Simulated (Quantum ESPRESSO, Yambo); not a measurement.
# A GW chain in Yambo: SnSeS (1T monolayer (Janus)), part 2 of 3

How does a plane-wave GW calculation on SnSeS (1T monolayer (Janus)) run from the first input to the gap?

Quantum ESPRESSO 7.5 and Yambo 5.3.0; PBE and many-body steps on it, plane waves. Known limits of the many-body steps: not at the basis limit; no spin-orbit coupling.

So far. Step 2 (Ground state): The gap is indirect, with the least direct gap 0.38 eV higher. Step 3 (Bands along the symmetry lines): The gap is 0.962 eV, −0.059 eV from the run before at this level.

## 4. Empty states on the mesh, 6×6×1 mesh, 153 bands

Level of this step: DFT, PBE, plane waves, norm-conserving pseudopotentials (Quantum ESPRESSO).

The sums over transitions need many empty states on a uniform mesh; this step solves for them.

The input, pw.in:

```
&control
  calculation = 'nscf'
  prefix = 'x'
  outdir = 'o'
  pseudo_dir = 'pseudo'
/
&system
  ibrav = 0
  nat = 3
  ntyp = 3
  ecutwfc = 104.0
  nbnd = 153
  force_symmorphic = .true.
/
&electrons
  conv_thr = 1e-9
  electron_maxstep = 80
  diago_full_acc = .true.
  diago_thr_init = 5e-6
/
ATOMIC_SPECIES
  Sn 118.71 Sn.upf
  S 32.06 S.upf
  Se 78.971 Se.upf
CELL_PARAMETERS angstrom
  3.7894614541 -0.0000000000 0.0000000000
  -1.8947307270 3.2817698859 0.0000000000
  0.0000000000 0.0000000000 15.0000000000
ATOMIC_POSITIONS crystal
  Sn 0.0000000000 0.0000000000 0.5034423707
  S 0.3333333333 0.6666666667 0.6008069445
  Se 0.6666666667 0.3333333333 0.3957506848
K_POINTS automatic
  6 6 1 0 0 0
```

Launch:

```console
$ OMP_NUM_THREADS=1 mpirun -n 4 pw.x -nk 4 -in pw.in > pw.out
```

The program printed:

```text
[banner, memory and clock lines left out]
Program PWSCF v.7.5 starts

     Atomic positions and unit cell read from directory:
     o/x.save/

     Message from routine setup:
     using ibrav=0 with symmetry is DISCOURAGED, use correct ibrav instead

     G-vector sticks info

     bravais-lattice index     =            0
     lattice parameter (alat)  =       7.1610  a.u.
     unit-cell volume          =    1258.8485 (a.u.)^3
     number of atoms/cell      =            3
     number of atomic types    =            3
     number of electrons       =        52.00
     number of Kohn-Sham states=          153
     kinetic-energy cutoff     =     104.0000  Ry
     charge density cutoff     =     416.0000  Ry
     Exchange-correlation= PBE
                           (   1   4   3   4   0   0   0)

     celldm(1)=   7.161044  celldm(2)=   0.000000  celldm(3)=   0.000000
     celldm(4)=   0.000000  celldm(5)=   0.000000  celldm(6)=   0.000000

     crystal axes: (cart. coord. in units of alat)
               a(1) = (   1.000000  -0.000000   0.000000 )
               a(2) = (  -0.500000   0.866025   0.000000 )
               a(3) = (   0.000000   0.000000   3.958346 )

     reciprocal axes: (cart. coord. in units 2 pi/alat)
               b(1) = (  1.000000  0.577350 -0.000000 )
               b(2) = (  0.000000  1.154701 -0.000000 )
               b(3) = ( -0.000000 -0.000000  0.252631 )
     Pseudo is Norm-conserving + core correction, Zval = 22.0
     Generated using ONCVPSP code by D. R. Hamann
     Using radial grid of 1628 points,  6 beta functions with:
     Pseudo is Norm-conserving + core correction, Zval =  6.0
     Generated using ONCVPSP code by D. R. Hamann
     Using radial grid of 1146 points,  6 beta functions with:
     Pseudo is Norm-conserving + core correction, Zval = 24.0
     Generated using ONCVPSP code by D. R. Hamann
     Using radial grid of 1214 points,  6 beta functions with:
     Sn               22.00   118.71000     Sn( 1.00)
     S                 6.00    32.06000     S ( 1.00)
     Se               24.00    78.97100     Se( 1.00)

      6 Sym. Ops. (no inversion) found

   Cartesian axes

     site n.     atom                  positions (alat units)
         1        Sn     tau(   1) = (   0.0000000   0.0000000   1.9927991  )
         2        S      tau(   2) = (  -0.0000000   0.5773503   2.3782018  )
         3        Se     tau(   3) = (   0.5000000   0.2886751   1.5665182  )

     number of k points=     7
                       cart. coord. in units 2pi/alat
        k(    1) = (   0.0000000   0.0000000   0.0000000), wk =   0.0555556
        k(    2) = (   0.0000000   0.1924501   0.0000000), wk =   0.3333333
        k(    3) = (   0.0000000   0.3849002   0.0000000), wk =   0.3333333
        k(    4) = (   0.0000000  -0.5773503   0.0000000), wk =   0.1666667
        k(    5) = (   0.1666667   0.2886751   0.0000000), wk =   0.3333333
        k(    6) = (   0.1666667   0.4811252   0.0000000), wk =   0.6666667
        k(    7) = (   0.3333333   0.5773503   0.0000000), wk =   0.1111111

     Dense  grid:   180431 G-vectors     FFT dimensions: (  48,  48, 192)

     The potential is recalculated from file :
     o/x.save/charge-density

     Starting wfcs are   30 randomized atomic wfcs +  123 random wfcs

     Band Structure Calculation

     End of band structure calculation

          k = 0.0000 0.0000 0.0000 ( 22611 PWs)   bands (ev):

  -207.3500-146.8413-146.8413-146.8098-129.6006 -85.3782 -85.3782 -85.3730
   -47.0240 -47.0240 -46.9949 -46.9949 -46.9845 -21.5831 -21.5831 -21.5534
   -21.5370 -21.5370 -13.8862 -12.4251  -5.8099  -1.5106  -1.3414  -1.3414
    -0.4541  -0.4541   1.1896   2.8234   4.3414   4.3414   4.9583   5.5295
[...]
[... 8 further rows ...]
[...]
46.3926

          k = 0.0000 0.1925 0.0000 ( 22592 PWs)   bands (ev):

  -207.3500-146.8413-146.8413-146.8098-129.6006 -85.3783 -85.3783 -85.3730
[...]
[... 8 further rows ...]
[...]
45.3607

          k = 0.0000 0.3849 0.0000 ( 22564 PWs)   bands (ev):

  -207.3500-146.8413-146.8413-146.8098-129.6006 -85.3785 -85.3783 -85.3730
[...]
23.9340  24.7912  24.8204  24.9983  25.3696  25.3765  25.7798  26.0355
     [... 8 further rows ...]
    43.0473  43.1703  43.1775  43.7665  43.7886  43.8774  44.3406  44.6822
    44.8225

          k = 0.0000-0.5774 0.0000 ( 22552 PWs)   bands (ev):

     [... further k-points ...]

     highest occupied, lowest unoccupied level (ev):    -0.4541    0.5076

     XML data file, pseudopotentials, collected wavefunctions
```

It took 73 s on 4 MPI ranks of Arm Neoverse V1, shared host; peak memory 1.6 GiB; 4.8 min of CPU time.

Numbers from this step:

| Quantity | Value |
| --- | --- |
| gap | 0.9617 eV |
| k of the valence top | 0, 0, 0 |
| k of the conduction bottom | 0, -0.5, 0 |
| least direct gap | 1.359 eV |
| k points computed | 7 |
| lowest point of the top converged band, above the valence top | 43.89 eV |

On this mesh the gap is 0.962 eV.

## 5. Conversion and set-up

This step: Yambo 5.3.0; conversion and set-up on PBE, plane waves, norm-conserving pseudopotentials.

The states are converted to the many-body program's format and the q mesh is built.

Launch:

```console
$ (cd o/x.save; p2y > p2y.log; mv SAVE ../..); yambo > setup.log
```

The program printed:

```text
 Yambo, version 5.3.0

 [02] CORE Variables Setup
 =========================

  [02.01] Unit cells
  ==================

  Cell kind             :  HCP
  Atoms in the cell     :  Sn  S  Se
  number of Sn atoms    :  1
  number of S  atoms    :  1
  number of Se atoms    :  1

  List of atomic masses
  Mass of Sn    :  118.7100
  Mass of S     :  32.06000
  Mass of Se    :  78.97100

  List of atomic coordinates    : [cc]
  Sn1       :   0.00000   0.00000  14.27052  order 1
  S1       : -0.29506E-09   4.1344       17.030      order 2
  Se1       :   3.58052   2.06722  11.21791  order 3

  Alat factors          :   7.16104   6.20165  28.34589 [a.u.]
  Direct lattice volume :   1258.85    [a.u.]
  Direct lattice vectors:  A[ 1 ]  A[ 2 ]  A[ 3 ]
   A[ 1 ]:  1.000000 -0.000000  0.000000  [iru]
   7.161044 -0.000000  0.000000  [cc]
   A[ 2 ]: -0.500000  1.000000  0.000000  [iru]
  -3.580522  6.201646  0.000000  [cc]
   A[ 3 ]:  0.000000  0.000000  1.000000  [iru]
    0.00000   0.00000  28.34589  [cc]

  Recip. lattice volume :  0.197045 [a.u.]
  Recip. lattice vectors:  B[ 1 ]  B[ 2 ]  B[ 3 ]
   B[ 1 ]:  1.000000  0.500000  0.000000  [iku]
   0.877412  0.506574 -0.000000  [cc]
   B[ 2 ]:  0.000000  1.000000  0.000000  [iku]
   0.000000  1.013148 -0.000000  [cc]
   B[ 3 ]:  0.000000  0.000000  1.000000  [iku]
  -0.000000 -0.000000  0.221661  [cc]

  [02.02] Symmetries
  ==================

  Inversion symmetry    : yes
  Spatial inversion     : no
  Inversion index       :   7
  K-space Time-reversal : yes
  Magnetic symmetries   : no
  Time-reversal derived K-space symmetries:   7  12
  Group table correct   : yes
  Symmetries units      :  [cc]

   [S  1]:   1.0000       0.0000       0.0000     -0.11989E-15   1.0000       0.0000       0.0000       0.0000       1.0000
   [S  2]: -0.500000  0.866025  0.000000 -0.866025 -0.500000  0.000000  0.000000  0.000000  1.000000
   [S  3]: -0.500000 -0.866025  0.000000  0.866025 -0.500000  0.000000  0.000000  0.000000  1.000000
   [S  4]:  -1.0000       0.0000       0.0000      0.30471E-10   1.0000       0.0000       0.0000       0.0000       1.0000
   [S  5]:  0.500000  0.866025  0.000000  0.866025 -0.500000  0.000000  0.000000  0.000000  1.000000
   [S  6]:  0.500000 -0.866025  0.000000 -0.866025 -0.500000  0.000000  0.000000  0.000000  1.000000
   [S* 7]:  -1.0000      -0.0000      -0.0000      0.11989E-15  -1.0000      -0.0000      -0.0000      -0.0000      -1.0000
   [S* 8]:  0.500000 -0.866025 -0.000000  0.866025  0.500000 -0.000000 -0.000000 -0.000000 -1.000000
   [S* 9]:  0.500000  0.866025 -0.000000 -0.866025  0.500000 -0.000000 -0.000000 -0.000000 -1.000000
   [S*10]:   1.0000      -0.0000      -0.0000     -0.30471E-10  -1.0000      -0.0000      -0.0000      -0.0000      -1.0000
   [S*11]: -0.500000 -0.866025 -0.000000 -0.866025  0.500000 -0.000000 -0.000000 -0.000000 -1.000000
[...]
K/Q-points units:
  rlu = crystal or reduced units; cc = cartesian coordinates; iku = interal k-units

  K [1]          [rlu]:  0.000000  0.000000  0.000000
         WF components:  22611
  K [2]          [rlu]:  0.000000  0.166667  0.000000
         WF components:  22592
  K [3]          [rlu]:  0.000000  0.333333  0.000000
         WF components:  22564
  K [4]          [rlu]:  0.000000 -0.500000  0.000000
         WF components:  22552
  K [5]          [rlu]:  0.166667  0.166667  0.000000
         WF components:  22559
  K [6]          [rlu]:  0.166667  0.333333  0.000000
         WF components:  22531
  K [7]          [rlu]:  0.333333  0.333333  0.000000
         WF components:  22452

  [02.05] Energies & Occupations
  ==============================

  [X] === General ===
  [X] Electronic Temperature                        :  0.000000  0.000000 [eV K]
  [X] Bosonic    Temperature                        :  0.000000  0.000000 [eV K]
  [X] Finite Temperature mode                       : no
  [X] El. density                                   :  0.27876E+24 [cm-3]
  [X] Fermi Level                                   : -0.454077 [eV]

  [X] === Gaps and Widths ===
  [X] Conduction Band Min                           :  0.961698 [eV]
  [X] Valence Band Max                              :  0.000000 [eV]
  [X] Filled Bands                                  :  26
  [X] Empty Bands                                   :   27  153
  [X] Direct Gap                                    :  1.358854 [eV]
  [X] Direct Gap localized at k                     :   4
  [X] Indirect Gap                                  :  0.961698 [eV]
  [X] Indirect Gap between kpts                     :   1   4
  [X] Last valence band width                       :  0.774653 [eV]
  [X] 1st conduction band width                     :  1.298098 [eV]

  E @ K [1]:  [eV]
  -206.8959 -146.3872 -146.3872 -146.3557 -129.1465  -84.9241  -84.9241  -84.9189
[...]
occ @ K [1]
[...]
E @ K [2]:  [eV]
[...]
occ @ K [2]
[...]
E @ K [3]:  [eV]
[...]
occ @ K [3]
[...]
E @ K [4]:  [eV]
[...]
occ @ K [4]
[...]
E @ K [5]:  [eV]
[...]
occ @ K [5]
[...]
E @ K [6]:  [eV]
[...]
occ @ K [6]
[...]
E @ K [7]:  [eV]
[...]
occ @ K [7]
[...]
0.000000  0.000000  0.000000  0.000000  0.000000  0.000000  0.000000  0.000000
   0.000000  0.000000  0.000000  0.000000  0.000000  0.000000  0.000000  0.000000

 [03] Transferred momenta grid and indexing
 ==========================================

 IBZ Q-points                                      :   7
 BZ  Q-points                                      :   36

 K/Q-points units:
 rlu = crystal or reduced units; cc = cartesian coordinates; iku = interal k-units

 Q [1]          [rlu]:  0.000000  0.000000  0.000000
 Q [2]          [rlu]: -0.23073E-16  0.16667       0.0000
 Q [3]          [rlu]: -0.46145E-16  0.33333       0.0000
 Q [4]          [rlu]:  0.69218E-16 -0.50000       0.0000
 Q [5]          [rlu]:  0.166667  0.166667  0.000000
 Q [6]          [rlu]:  0.166667  0.333333  0.000000
 Q [7]          [rlu]:  0.333333  0.333333  0.000000

  [03.01] X indexes
  =================

   [03.01.01] Sigma indexes
   ========================

 [06] Game Over & Game summary
```

[end of part 2 of 3]

[Paths, hosts, dates, memory and timing lines, banners, echoed tables and standing remarks are left out of the program output.]

[Logs are printed without paths, hosts, clocks, repeated set-up lines and the standing remarks that a program may print on its own settings, such as how far it seeks lower states.]

[Runs of the session that timed out or met a known fault of the program may be left out.]

[Hosts, paths, dates, database ids (printed as entryN), source tags and the programs' standing remarks are cut or masked in the printed files.]
